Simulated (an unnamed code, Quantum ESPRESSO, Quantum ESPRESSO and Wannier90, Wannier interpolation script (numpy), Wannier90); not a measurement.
**free-standing triangular Fe monolayer, spacing 2.394 A: intrinsic Hall effects**

How large a transverse current does the Berry curvature of free-standing triangular Fe monolayer, spacing 2.394 A drive, and how does it follow the filling?

Main program and level: Quantum ESPRESSO and Wannier90; PBE, plane waves, spinors with spin–orbit coupling; Wannier interpolation.

## 1. The structure

The cell holds 1 atom: 1 Fe. Its edges and angles: a = 2.394 Å, b = 2.394 Å, c = 14.000 Å, α = 90.0°, β = 90.0°, γ = 120.0°. model lattice. Vacuum lies along c.

 

## 2. Self-consistent run

Without spin–orbit coupling the anomalous Hall conductivity of a collinear magnet vanishes, so the run uses two-component states. It also sets the energy scale for the windows of the Wannier step. With the coupling on, the direction of the moments lowers the symmetry and decides which components may be finite.

Starting order: parallel moments, majority spin along (0.00, 0.00, 1.00).

scf.in

```
&control
  calculation = 'scf', prefix = 'w', outdir = './tmp', pseudo_dir = './pseudo'
/
&system
  ibrav = 0, nat = 1, ntyp = 1
  ecutwfc = 77
  occupations = 'smearing', smearing = 'gauss', degauss = 0.009996
  nbnd = 29
  noncolin = .true., lspinorb = .true.
  starting_magnetization(1) = 0.262, angle1(1) = 0.0000, angle2(1) = 0.0000
/
&electrons
  conv_thr = 1e-09, mixing_beta = 0.7, mixing_mode = 'plain', electron_maxstep = 100
/
CELL_PARAMETERS angstrom
 2.39400000 0.00000000 0.00000000
 -1.19700000 2.07326500 0.00000000
 0.00000000 0.00000000 14.00000000
ATOMIC_SPECIES
 Fe 1.0 Fe.upf
ATOMIC_POSITIONS crystal
 Fe 0.00000000 0.00000000 0.50000000
K_POINTS automatic
 10 10 1 0 0 0
```

The run is started by

```sh
$ OMP_NUM_THREADS=1 mpirun -n 2 pw.x -nk 2 -in scf.in > scf.out
```

What it wrote:

```text
[excerpt: banner, timings and solver notes left out]
Program PWSCF v.7.5 starts
     bravais-lattice index     =            0
     lattice parameter (alat)  =       4.5240  a.u.
     unit-cell volume          =     468.9252 (a.u.)^3
     number of atoms/cell      =            1
     number of atomic types    =            1
     number of electrons       =        16.00
     number of Kohn-Sham states=           29
     kinetic-energy cutoff     =      77.0000  Ry
     charge density cutoff     =     308.0000  Ry
     scf convergence threshold =      1.0E-09
     mixing beta               =       0.7000
     number of iterations used =            8  plain     mixing
     Exchange-correlation= PBE
                           (   1   4   3   4   0   0   0)
     Noncollinear calculation with spin-orbit
     celldm(1)=   4.524004  celldm(2)=   0.000000  celldm(3)=   0.000000
     celldm(4)=   0.000000  celldm(5)=   0.000000  celldm(6)=   0.000000
     crystal axes: (cart. coord. in units of alat)
               a(1) = (   1.000000   0.000000   0.000000 )
               a(2) = (  -0.500000   0.866025   0.000000 )
               a(3) = (   0.000000   0.000000   5.847953 )
     reciprocal axes: (cart. coord. in units 2 pi/alat)
               b(1) = (  1.000000  0.577350 -0.000000 )
               b(2) = (  0.000000  1.154700  0.000000 )
               b(3) = (  0.000000 -0.000000  0.171000 )
     PseudoPot. # 1 for Fe read from file:
     ./pseudo/Fe.upf
     Pseudo is Norm-conserving + core correction, Zval = 16.0
     Generated using ONCVPSP code by D. R. Hamann
     atomic species   valence    mass     pseudopotential
     Fe               16.00     1.00000     Fe( 1.00)
     24 Sym. Ops., with inversion, found
   Cartesian axes
     site n.     atom                  positions (alat units)
         1        Fe     tau(   1) = (   0.0000000   0.0000000   2.9239766  )
     number of k points=    14  Gaussian smearing, width (Ry)=  0.0100
                       cart. coord. in units 2pi/alat
        k(    1) = (   0.0000000   0.0000000   0.0000000), wk =   0.0100000
        k(    2) = (   0.0000000   0.1154700   0.0000000), wk =   0.0600000
        k(    3) = (   0.0000000   0.2309401   0.0000000), wk =   0.0600000
        k(    4) = (   0.0000000   0.3464101   0.0000000), wk =   0.0600000
        k(    5) = (   0.0000000   0.4618802   0.0000000), wk =   0.0600000
        k(    6) = (   0.0000000  -0.5773502   0.0000000), wk =   0.0300000
        k(    7) = (   0.1000000   0.1732051   0.0000000), wk =   0.0600000
        k(    8) = (   0.1000000   0.2886751   0.0000000), wk =   0.1200000
[... cut ...]
          k = 0.2000 0.3464 0.0000 (  5356 PWs)   bands (ev):
   -88.9955 -86.2081 -55.6777 -55.6451 -54.4907 -52.6797 -51.9241 -51.8091
    -4.0587  -3.9235  -3.9023  -2.6920  -2.6618  -2.4138  -2.0423  -1.6862
     0.0483   0.2058   0.4223   2.1045   4.4148   5.1429   7.4504   7.4599
     8.7419   8.7536   8.9371   9.0094  12.1368
          k = 0.2000 0.4619 0.0000 (  5330 PWs)   bands (ev):
   -88.9766 -86.1877 -55.7374 -55.6353 -54.5572 -52.7442 -51.9106 -51.8817
    -4.3736  -4.0311  -3.0711  -2.7307  -2.5367  -2.4071  -1.7224  -1.1678
     0.0143   0.6489   2.3267   3.7964   6.7837   7.4218   9.4315   9.7258
    10.2600  10.7822  11.1699  11.1853  11.4319
          k = 0.2000 0.5774 0.0000 (  5342 PWs)   bands (ev):
   -88.9695 -86.1799 -55.7599 -55.6318 -54.5830 -52.7682 -51.9102 -51.9057
    -4.5026  -4.0557  -2.8677  -2.6774  -2.6710  -2.3546  -1.7051  -0.5662
    -0.1689   0.7948   4.3327   5.3282   7.1917   8.3726   8.9724   9.6981
    10.8989  11.1672  12.5222  12.7493  12.8179
          k = 0.3000 0.5196 0.0000 (  5296 PWs)   bands (ev):
   -88.9666 -86.1768 -55.7607 -55.6301 -54.6007 -52.7644 -51.9345 -51.9038
    -3.8046  -3.7871  -3.2338  -3.1876  -2.6364  -1.9581  -1.3828  -1.3671
    -0.6445   0.8220   5.2071   6.2791   8.6320   9.3649   9.4755   9.5990
    10.0471  10.6215  12.7395  12.7565  12.7777
     the Fermi energy is    -0.9006 ev
!    total energy              =    -250.53194173 Ry
     estimated scf accuracy    <          4.7E-10 Ry
     smearing contrib. (-TS)   =      -0.00090922 Ry
     internal energy E=F+TS    =    -250.53103252 Ry
     The total energy is F=E-TS. E is the sum of the following terms:
     one-electron contribution =    -750.82511841 Ry
     hartree contribution      =     374.06143172 Ry
     xc contribution           =     -35.48854022 Ry
     ewald contribution        =     161.72119440 Ry
     total magnetization       =     0.00    -0.00     2.61 Bohr mag/cell
     absolute magnetization    =     2.71 Bohr mag/cell
     convergence has been achieved in  12 iterations
     XML data file, charge density, pseudopotentials, collected wavefunctions
     Called by init_run:
     Called by electrons:
     Called by c_bands:
     Called by *egterg:
     Called by h_psi:
                                        0.00s GPU  (     313 calls)
     General routines
     Parallel routines
=------------------------------------------------------------------------------=
   JOB DONE.
=------------------------------------------------------------------------------=
=------------------------------------------------------------------------------=
   JOB DONE.
=------------------------------------------------------------------------------=
```

Wall time 36 s (2 MPI ranks of Arm Neoverse V1, shared host); 71 s of CPU time.

Numbers from this step:

```yaml
fermi_energy: -0.9006 eV
magnetization: 0, 0, 2.61 μB
absolute_magnetization: 2.71 μB
```

Spin moment in the sphere by atom:

```csv
atom,x (μB),y (μB),z (μB),size
Fe1,0.00,0.00,2.57,2.57
```

The run ends ferromagnetic, in the typed pattern.

## 3. States along a path

A path that lies mostly off the mesh serves as the test of the interpolation.

bands.in

```
&control
  calculation = 'bands', prefix = 'w', outdir = './tmp', pseudo_dir = './pseudo', verbosity = 'low'
/
&system
  ibrav = 0, nat = 1, ntyp = 1
  ecutwfc = 77
  occupations = 'smearing', smearing = 'gauss', degauss = 0.009996
  nbnd = 29
  noncolin = .true., lspinorb = .true.
  starting_magnetization(1) = 0.262, angle1(1) = 0.0000, angle2(1) = 0.0000
/
&electrons
  conv_thr = 1e-09, mixing_beta = 0.7, mixing_mode = 'plain', electron_maxstep = 100, diago_full_acc = .true.
/
CELL_PARAMETERS angstrom
 2.39400000 0.00000000 0.00000000
 -1.19700000 2.07326500 0.00000000
 0.00000000 0.00000000 14.00000000
ATOMIC_SPECIES
 Fe 1.0 Fe.upf
ATOMIC_POSITIONS crystal
 Fe 0.00000000 0.00000000 0.50000000
K_POINTS crystal_b
4
 0.00000000 0.00000000 0.00000000 10
 0.49999998 0.00000002 0.00000000 10
 0.33333332 0.33333337 0.00000000 10
 0.00000000 0.00000000 0.00000000 10
```

The run is started by

```sh
$ OMP_NUM_THREADS=1 mpirun -n 2 pw.x -nk 2 -in bands.in > bands.out
```

What it wrote:

```text
[excerpt: banner, timings and solver notes left out]
[banner, memory and clock lines left out]
     bravais-lattice index     =            0
     lattice parameter (alat)  =       4.5240  a.u.
     unit-cell volume          =     468.9252 (a.u.)^3
     number of atoms/cell      =            1
     number of atomic types    =            1
     number of electrons       =        16.00
     number of Kohn-Sham states=           29
     kinetic-energy cutoff     =      77.0000  Ry
     charge density cutoff     =     308.0000  Ry
     Exchange-correlation= PBE
[...]
-0.7765  -0.6937  -0.5909  -0.5302   1.1860   1.3230   3.5087   3.5565
     4.4549   4.5162   5.0424   5.2007   7.8674
          k = 0.0000 0.0000 0.0000 (  5389 PWs)   bands (ev):
   -89.0693 -86.2884 -55.6856 -55.4323 -54.2346 -52.4052 -51.9753 -51.5344
    -7.0660  -6.5381  -3.9732  -3.1224  -3.0005  -1.8335  -1.7578  -1.3417
    -0.8941  -0.7419  -0.6305  -0.6285   1.1783   1.2458   3.3966   3.4457
     4.3170   4.3895   4.9321   5.0940   7.7396
     XML data file, pseudopotentials, collected wavefunctions
                                        0.00s GPU  (     935 calls)
                                        0.00s GPU  (     935 calls)
```

Run time: 51 s. Hardware: 2 MPI ranks; 1.7 min of CPU time.

## 4. Non-self-consistent run

This interface needs every point of a uniform mesh, without symmetry, and many empty states for the outer window.

nscf.in

```
&control
  calculation = 'nscf', prefix = 'w', outdir = './tmp', pseudo_dir = './pseudo', verbosity = 'low'
/
&system
  ibrav = 0, nat = 1, ntyp = 1
  ecutwfc = 77
  occupations = 'smearing', smearing = 'gauss', degauss = 0.009996
  nbnd = 89
  noncolin = .true., lspinorb = .true.
  starting_magnetization(1) = 0.262, angle1(1) = 0.0000, angle2(1) = 0.0000
  nosym = .true., noinv = .true.
/
&electrons
  conv_thr = 1e-09, mixing_beta = 0.7, mixing_mode = 'plain', electron_maxstep = 100, diago_full_acc = .true.
/
CELL_PARAMETERS angstrom
 2.39400000 0.00000000 0.00000000
 -1.19700000 2.07326500 0.00000000
 0.00000000 0.00000000 14.00000000
ATOMIC_SPECIES
 Fe 1.0 Fe.upf
ATOMIC_POSITIONS crystal
 Fe 0.00000000 0.00000000 0.50000000
K_POINTS crystal
49
 0.0000000000 0.0000000000 0.0000000000 0.02040816
 0.0000000000 0.1428571429 0.0000000000 0.02040816
 0.0000000000 0.2857142857 0.0000000000 0.02040816
 ... (the rest of the uniform mesh)
```

The run is started by

```sh
$ OMP_NUM_THREADS=1 mpirun -n 2 pw.x -nk 2 -in nscf.in > nscf.out
```

What it wrote:

```text
[excerpt: banner, timings and solver notes left out]
[banner, memory and clock lines left out]
     bravais-lattice index     =            0
     lattice parameter (alat)  =       4.5240  a.u.
     unit-cell volume          =     468.9252 (a.u.)^3
     number of atoms/cell      =            1
     number of atomic types    =            1
     number of electrons       =        16.00
     number of Kohn-Sham states=           89
     kinetic-energy cutoff     =      77.0000  Ry
     charge density cutoff     =     308.0000  Ry
[...]
26.6638  26.6752  27.0117  27.1272  29.3651  29.4694  29.6373  29.6879
    29.8148  29.9050  29.9285  29.9947  30.3165  30.3994  30.6586  30.9350
    31.0732  31.3544  33.7029  34.1424  34.4774  34.5369  34.6542  34.9769
    35.1663  35.2167  35.4818  35.7407  36.5982  36.9700  36.9875  37.1579
    39.6952
     the Fermi energy is    -0.9617 ev
     (compare with:    -0.9006 eV, computed in scf)
     XML data file, pseudopotentials, collected wavefunctions
                                        0.00s GPU  (    1292 calls)
                                        0.00s GPU  (    1292 calls)
```

Wall time 6.3 min (2 MPI ranks).

## 5. Overlaps, projections and spin matrices

Overlaps between neighbouring points give spreads and the position operator; the spin matrices serve the spin current.

pw2wan.in

```
&inputpp
  outdir = './tmp', prefix = 'w', seedname = 'w'
  write_mmn = .true., write_amn = .true., write_spn = .true., spn_formatted = .true.
/
```

The run is started by

```sh
$ OMP_NUM_THREADS=1 mpirun -n 2 pw2wannier90.x -in pw2wan.in > pw2wannier90.out
```

What it wrote:

```text
[excerpt: banner, timings and solver notes left out]
[banner, memory and clock lines left out]
     Reading nscf_save data
     ./tmp/w.save/
     IMPORTANT: XC functional enforced from input :
     Exchange-correlation= PBE
                           (   1   4   3   4   0   0   0)
     Any further DFT definition will be discarded
     Please, verify this is what you really want
     Reading collected, re-writing distributed wavefunctions
      Spin CASE ( non-collinear )
  Wannier mode is: standalone
  -----------------
  *** Reading nnkp
  -----------------
[...]
0.000000    0.000000    2.923977  1  1  1    1.000000
[... cut ...]
  *** Compute  A projections
  Number of local k points =       49
  AMN calculated
  ---------------
  *** Compute  M
  ---------------
  Number of local k points =       49
  MMN calculated
  ------------------
  *** Compute  Spin
  ------------------
  Number of local k points =       49
  SPIN calculated
  *** Orbital terms are not computed
  *** SHC terms are not computed
  ----------------
  *** Write bands
  ----------------
  *** Plot info is not printed
  *** Parity info is not printed
  ------------
  *** Stop pp
  ------------
     Internal routines:
     Internal routines:
```

Elapsed: 59 s, on 2 MPI ranks; 2 min of CPU time.

## 6. Subspace and localisation

Wannier90 first disentangles the subspace, then fixes the gauge.

w.win

```
num_wann = 18
num_bands = 81
exclude_bands = 1-8
dis_win_max = 34.34
dis_froz_max = 2.1
dis_num_iter = 200
dis_conv_tol = 1e-7
dis_mix_ratio = 0.8
num_iter = 200
conv_tol = 1e-6
conv_window = 4
num_print_cycles = 50
guiding_centres = true
spinors = true
spn_formatted = true
write_u_matrices = true
begin projections
f=0.000000,0.000000,0.500000:s;p;d
end projections
begin unit_cell_cart
ang
 2.39400000 0.00000000 0.00000000
 -1.19700000 2.07326500 0.00000000
 0.00000000 0.00000000 14.00000000
end unit_cell_cart
begin atoms_frac
Fe 0.00000000 0.00000000 0.50000000
end atoms_frac
mp_grid = 7 7 1
begin kpoints
 0.0000000000 0.0000000000 0.0000000000
 0.0000000000 0.1428571429 0.0000000000
 0.0000000000 0.2857142857 0.0000000000
 ... (the rest of the uniform mesh)
end kpoints
```

The run is started by

```sh
$ OMP_NUM_THREADS=1 mpirun -n 2 wannier90.x w > wannier90.out
```

What it wrote:

```text
[excerpt: banners, tables of k-points and intermediate centres left out]
                                    SYSTEM
                                    ------
                              Lattice Vectors (Ang)
                    a_1     2.394000   0.000000   0.000000
                    a_2    -1.197000   2.073265   0.000000
                    a_3     0.000000   0.000000  14.000000
                   Unit Cell Volume:      69.48755  (Ang^3)
                        Reciprocal-Space Vectors (Ang^-1)
                    b_1     2.624555   1.515288  -0.000000
                    b_2     0.000000   3.030575   0.000000
                    b_3     0.000000  -0.000000   0.448799
 *----------------------------------------------------------------------------*
 |   Site       Fractional Coordinate          Cartesian Coordinate (Ang)     |
 +----------------------------------------------------------------------------+
 | fe   1   0.00000   0.00000   0.50000   |    0.00000   0.00000   7.00000    |
 *----------------------------------------------------------------------------*
                                ------------
                                K-POINT GRID
                                ------------
             Grid size =  7 x  7 x  1      Total points =   49
 *---------------------------------- MAIN ------------------------------------*
 |  Number of Wannier Functions               :                18             |
 |  Number of Objective Wannier Functions     :                18             |
 |  Number of input Bloch states              :                81             |
 |  Output verbosity (1=low, 5=high)          :                 1             |
[... cut ...]
 +---------------------------------------------------------------------+<-- DIS
[... further iterations ...]
             <<<      Delta < 1.000E-07  over  3 iterations     >>>
             <<< Disentanglement convergence criteria satisfied >>>
        Final Omega_I    13.38275002 (Ang^2)
 +----------------------------------------------------------------------------+
 Writing checkpoint file w.chk... done
 *------------------------------- WANNIERISE ---------------------------------*
[... further iterations ...]
 Initial State
[... further iterations ...]
    100    -0.174E-02     0.0438224856       17.9714689865       4.20  <-- CONV
    150    -0.824E-03     0.0229909378       17.9200278779       4.79  <-- CONV
    200    -0.217E-03     0.0117246839       17.8991524499       5.38  <-- CONV
 Final State
  WF centre and spread    1  ( -0.352480, -0.312423,  6.560204 )     1.26718709
  WF centre and spread    2  ( -0.023604,  0.003345,  6.136296 )     1.20597250
  WF centre and spread    3  ( -0.333581, -0.180709,  7.655135 )     1.20109772
  WF centre and spread    4  (  0.027127,  0.000052,  7.850271 )     1.20549820
  WF centre and spread    5  (  0.402964, -0.132482,  6.487789 )     1.21524963
  WF centre and spread    6  ( -0.637482, -0.023457,  7.059555 )     1.47016178
  WF centre and spread    7  ( -0.137783,  0.518115,  6.620443 )     1.37888301
  WF centre and spread    8  (  0.297950,  0.565219,  6.998705 )     1.45060183
  WF centre and spread    9  ( -0.008460, -0.023526,  6.977668 )     0.51887828
  WF centre and spread   10  (  0.324019, -0.552171,  6.994361 )     1.46264410
  WF centre and spread   11  (  0.452469,  0.000145,  7.451354 )     1.22272917
  WF centre and spread   12  (  0.000546,  0.001061,  6.944047 )     0.64836786
  WF centre and spread   13  ( -0.028419,  0.168352,  7.255867 )     0.92433554
  WF centre and spread   14  ( -0.000106, -0.000959,  6.993421 )     0.63691077
  WF centre and spread   15  ( -0.025555, -0.057588,  7.001087 )     0.49980519
  WF centre and spread   16  (  0.081953, -0.012679,  7.016088 )     0.57249973
  WF centre and spread   17  (  0.030387,  0.025437,  6.991693 )     0.45573964
  WF centre and spread   18  ( -0.070996,  0.019105,  7.007525 )     0.56259038
  Sum of centres and spreads ( -0.001051,  0.004838,126.001510 )    17.89915244
         Spreads (Ang^2)       Omega I      =    13.382750016
        ================       Omega D      =     0.072755411
                               Omega OD     =     4.443647023
    Final Spread (Ang^2)       Omega Total  =    17.899152450
 Writing checkpoint file w.chk... done
 *---------------------------------------------------------------------------*
 |                               PLOTTING                                    |
 *---------------------------------------------------------------------------*
 *===========================================================================*
 *===========================================================================*
 All done: wannier90 exiting
```

Read from the output:

- gauge-invariant spread: 13.38 Å²
- diagonal spread: 0.07276 Å²
- off-diagonal spread: 4.444 Å²
- total spread: 17.90 Å²

[end of part 1 of 3]

[Logs and program files are shortened in this print: banners, set-up blocks, solver, clock and traceback lines can be left out without a mark of their own.]

[Logs are printed without paths, hosts, clocks, repeated set-up lines and the standing remarks that a program may print on its own settings, such as how far it seeks lower states.]

[Hosts, paths, dates, database ids (printed as entryN), source tags and the programs' standing remarks are cut or masked in the printed files.]

[Where a cell is said to come from a database of computed structures, the database is the Materials Project.]

[Lattice constants of own cells that a recipe calls measured were typed without a cited source.]
